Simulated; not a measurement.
# BeH2 (model cell, started as CdI2 type): phonons and vibrational spectra, part 2 of 3

How does BeH2 (model cell, started as CdI2 type) vibrate, and is this structure a minimum?

DFT PBEsol, scalar-relativistic, plane waves, PAW.

So far. Step 4 (Relaxing to small forces for the phonons): The largest force component left is 0.22 meV/Å and the pressure is -0.001 GPa, within the tolerances set. The cell now holds 6.32 Å³/atom. The relaxed cell has a = 2.310, c = 4.102 Å (conventional setting).

The structure was built from a prototype and need not be the compound's stable phase.

## (5) Modes at Γ

The zone centre comes first: it holds the modes that light can see, as far as symmetry allows. The response to a homogeneous field gives the Born charges and the dielectric tensor, and its change with displacement the Raman tensors.

input.yaml

```yaml
crystal:
  lattice:
    - [2.310161642, 0.0, 0.0]
    - [-1.155080821, 2.0006586688, 0.0]
    - [0.0, 0.0, 4.1024595953]
  atoms:
    - { symbol: Be, position: [0.0, 0.0, 0.0] }
    - { symbol: H, position: [0.3333333333, 0.6666666667, 0.2150500947] }
    - { symbol: H, position: [0.6666666667, 0.3333333333, 0.7849499053] }
kpoints:
  mp_grid: { grid: [12, 12, 6] }
hamiltonian:
  xc: pbesol
scf:
  occupations: { method: fixed }
output:
  eigenvalues: true
phonons:
  method: dfpt
  dielectric: true
  rigid_motions: translations
  raman: true
```

The run is started by

```sh
dft run input.yaml --threads 4 --pin off --max-ram 7168MiB --backend cpu --events-out ev --progress --plain --runs-dir out
```

Numbers of over 12 decimals in the logs are rounded to 6 here.

What it wrote:

```text
[...]
Crystal: 3 atoms, lattice volume = 18.961 Å³
Basis set: ecut = 420 eV, 373 PW (Γ), exchange–correlation on 32×32×60 points (8 copies of the dense FFT grid, shifted against one another)
Bands: 6, of which v1, the nominal top of the filled ones, is band 2 counted from 1 (1 counted from 0)
Symmetry: 12 space group operations
k-points: 242 of 864 (irreducible under 2 space group operations, time reversal used)
[...]
SCF iter   1: F=—  HF=-121.560456 eV  |F-HF|=—  |Δ(HF+E_count)|=         —  Δρ=6.76e-3  dr2=4.85e-3  ethr=1.77e-3  ⟨swp⟩=4.9  Hψ=11907  notcnv=0  defer=385
[...]
SCF iter   7: F=-121.559716 eV  HF=-121.559716 eV  |F-HF|=8.24e-13  |Δ(HF+E_count)|=  2.52e-11  Δρ=8.07e-8  dr2=1.88e-12  ethr=2.50e-12  ⟨swp⟩=5.4  Hψ=4216  notcnv=0
SCF 1 converged in 7 iterations: F = -121.559716 eV  dr2 = 1.88e-12
[...]
DFPT response loops at Γ: preconditioner auto → none (the input reference at scf.mixing.eps_inf says where Resta's filter doesn't serve); β = 0.50; Broyden in place of MSR1
── the response to a field inside a basis, on 20×20×10 k-points: an SCF that follows is theirs, and a resumed run solves both again ──
Bands: 3, of which v1, the nominal top of the filled ones, is band 2 counted from 1 (1 counted from 0)
k-points: 1050
[...]
Eigensolver: Dense (1050 Hₖ)
SCF iter   1: F=—  HF=-121.562098 eV  |F-HF|=—  |Δ(HF+E_count)|=         —  Δρ=4.05e-4  dr2=3.75e-6  ethr=1.00e-1
[...]
SCF iter   5: F=-121.562108 eV  HF=-121.562108 eV  |F-HF|=2.79e-12  |Δ(HF+E_count)|=  7.92e-11  Δρ=1.27e-7  dr2=1.23e-12  ethr=6.78e-12
SCF 1 converged in 5 iterations: F = -121.562108 eV  dr2 = 1.23e-12
[...]
SCF converged after 7 iterations
Free energy (F): -121.559716 eV
[...]
Internal energy: -121.559716 eV  (E = F + TS)
E sigma→0 (E₀):  -121.559716 eV
Fermi energy:    1.129476 eV
[...]
--- Band table (eV; the first three rows and the last of 242) ---
[...]
--- Phonons (Γ-DFPT): 4 representative perturbations + reference, on 242 of 864 k-points (Σ response iterations 14) ---
  k mesh reduced under 2 symmetry operations, with k and −k counted as one. Each operation leaves every solved perturbation unchanged. A smaller set is not considered because the run solves the response to a homogeneous field
  ASR residual: 4.180e-5 → 0.000e0 eV/Å²; symmetrization residual: 7.235e-6 eV/Å²
  ASR residual per site (eV/Å²): 2.73e-5 4.18e-5 4.18e-5
  Γ frequencies (cm⁻¹): 0.00 0.00 0.00 757.39 757.39 1293.38 1293.38 1309.79 1369.21
  ε∞ (high-frequency dielectric tensor):
        6.394270     0.000000     0.000000
        0.000000     6.394270     0.000000
        0.000000    -0.000000     3.356856
  ε⁰ (static dielectric tensor: ions relaxed, cell fixed):
       19.731826     0.000000     0.000000
        0.000000    19.731826     0.000000
        0.000000     0.000000     3.645021
  ε⁰ − ε∞ (ionic part):
       13.337555     0.000000     0.000000
        0.000000    13.337555     0.000000
        0.000000     0.000000     0.288164
  softest optical mode at Γ: 757.39 cm⁻¹; the repairs (sum rule, projections) moved no ω² at Γ by more than (5.37 cm⁻¹)²
  Born effective charges Z* (e; rows j = field, columns β = displacement):
    site 0:
         2.20386    0.00000    0.00000
        -0.00000    2.20386   -0.00000
         0.00000   -0.00000    0.56021
    site 1:
        -1.10193   -0.00000   -0.00000
         0.00000   -1.10193    0.00000
        -0.00000    0.00000   -0.28010
    site 2:
        -1.10193   -0.00000   -0.00000
         0.00000   -1.10193    0.00000
        -0.00000    0.00000   -0.28010
  Z* charge neutrality: 8.100e-4 e pre-enforcement
  solved inside a basis spanned on kpoints, on 20×20×10 k-points transformed towards the longest dipole: ε∞ is read to err by 2.1e-2, Z* by 9.2e-3 e (field_mesh: kpoints solves on kpoints); Z* is corrected for what the basis lacks
  Raman tensors (in the event stream and the table raman_tensors.tsv): an entry may err by 2.0e-2 Å², one of the second-order susceptibility by 4.7e-20 pm/V (basis, points and sum rule); their sum over the sites missed zero by 2.220e-16 Å² ahead of its enforcement
  optical modes at Γ without the LO–TO term, one row a degenerate level:
      ω (cm⁻¹)  modes    IR ((D/Å)²/amu)  static Raman (Å⁴/amu)  depolarisation
        757.39      2           136.0323                 0.0000               —
       1293.38      2             0.0000               104.8185           0.750
       1309.79      1             4.3948                 0.0000               —
       1369.21      1             0.0000               908.5059           0.000
  optical modes at Γ + LO–TO along q̂ = [1.0000, 0.0000, 0.0000]:
      ω (cm⁻¹)  modes    IR ((D/Å)²/amu)  static Raman (Å⁴/amu)  depolarisation
        757.39      1            68.0161                 0.0000               —
       1293.38      2             0.0000               104.8185           0.750
       1309.79      1             4.3948                 0.0000               —
       1330.47      1            68.0161                 0.0000               —
       1369.21      1             0.0000               908.5059           0.000
  optical modes at Γ + LO–TO along q̂ = [0.0000, 1.0000, 0.0000]:
      ω (cm⁻¹)  modes    IR ((D/Å)²/amu)  static Raman (Å⁴/amu)  depolarisation
        757.39      1            68.0161                 0.0000               —
       1293.38      2             0.0000               104.8185           0.750
       1309.79      1             4.3948                 0.0000               —
       1330.47      1            68.0161                 0.0000               —
       1369.21      1             0.0000               908.5059           0.000
  optical modes at Γ + LO–TO along q̂ = [0.0000, 0.0000, 1.0000]:
      ω (cm⁻¹)  modes    IR ((D/Å)²/amu)  static Raman (Å⁴/amu)  depolarisation
        757.39      2           136.0323                 0.0000               —
       1293.38      2             0.0000               104.8185           0.750
       1364.85      1             4.3948                 0.0000               —
       1369.21      1             0.0000               908.5059           0.000
```

Run time: 3.4 min. Hardware: 4 threads of Arm Neoverse N1, shared host; peak memory 1.5 GiB.

This step gave:

```yaml
sum_rule_residual_before_enforcement: 4.18e-5 eV/Å²
miss_of_the_charge_sum_rule: 8.10e-4 e
estimated_error_of_the_dielectric_tensor: 0.02104
estimated_error_of_the_born_charges: 0.009164 e
point_group: -3m
highest_optical_mode_at_the_zone_centre_no_lo_to_term: 1369 cm⁻¹
lowest_optical_zone_centre_mode: 757.4 cm⁻¹
mean_high_frequency_dielectric_constant: 5.382
largest_born_charge_third_of_the_trace: 1.656 e
mean_static_dielectric_constant: 14.37
top_of_the_zone_centre_spectrum_with_the_field: 1369 cm⁻¹
```

Without the LO-TO term. Patterns of degenerate modes are one choice out of their space. Modes at Γ, with each element's share of the kinetic energy:

```tsv
mode	frequency (cm⁻¹)	symmetry	Be %	H %
1	0.0	acoustic	82	18
2	0.0	acoustic	82	18
3	0.0	acoustic	82	18
4	757.4	Eu	18	82
5	757.4	Eu	18	82
6	1293.4	Eg	0	100
7	1293.4	Eg	0	100
8	1309.8	A2u	18	82
9	1369.2	A1g	0	100
```

Displacements in mode 4 (757.4 cm⁻¹), the largest set to 1:
```
Be1  0.00 -0.22  0.00
H2   0.00  1.00  0.00
H3   0.00  1.00  0.00
```

Displacements in mode 6 (1293.4 cm⁻¹), the largest set to 1:
```
Be1  0.00  0.00  0.00
H2  -0.04 -1.00  0.00
H3   0.04  1.00  0.00
```

Optical modes at the zone centre, without and with the macroscopic field of the longitudinal modes; each column is sorted by frequency, so a row need not hold one and the same mode. Modes with and without the field, by row:

```tsv
rank among optical modes	no field (cm⁻¹)	q along (1, 0, 0) (cm⁻¹)	q along (0, 0, 1) (cm⁻¹)
1	757.4	757.4	757.4
2	757.4	1293	757.4
3	1293	1293	1293
4	1293	1310	1293
5	1310	1330	1365
6	1369	1369	1369
```

Born charge (rows field, columns displacement) (e), principal values of the symmetric part by kind of site:

```tsv
atom	atoms with these values	low	middle	high	mean
Be1	1	0.56	2.20	2.20	1.66
H2	2	-1.10	-1.10	-0.28	-0.83
```

In full for H2:

```
-1.10  0.00  0.00
 0.00 -1.10  0.00
 0.00  0.00 -0.28
```

High-frequency dielectric tensor:

```
6.39 0.00 0.00
0.00 6.39 0.00
0.00 0.00 3.36
```

Static dielectric tensor (ions relaxed, fixed cell):

```
19.73  0.00  0.00
 0.00 19.73  0.00
 0.00  0.00  3.65
```

Transverse modes. Infrared lines, with heights relative to the strongest:

```tsv
position (cm⁻¹)	label	relative intensity
757	Eu	100
1293	Eg	0.0
1310	A2u	3.2
1369	A1g	0.0
```

Activity x (w_L - w)^4 (n + 1)/w, 532 nm, 300 K; modes without the macroscopic field alone. Lines of the Raman spectrum (strongest = 100):

```tsv
position (cm⁻¹)	label	relative intensity
757	Eu	0.0
1293	Eg	12
1310	A2u	0.0
1369	A1g	100
```

Before it was imposed, the acoustic sum rule was missed by 4.2e-5 eV/Å² and the charge sum rule by 8.1e-4 e. Small misses are needed for a sound result but don't prove that mesh and cutoff are converged. The lowest optical mode is real, 757 cm⁻¹.

(Part 2 of 3 ends here.)

[Logs are printed without paths, hosts, clocks, repeated set-up lines and the standing remarks that a program may print on its own settings, such as how far it seeks lower states.]

[Hosts, paths, dates, database ids (printed as entryN), source tags and the programs' standing remarks are cut or masked in the printed files.]
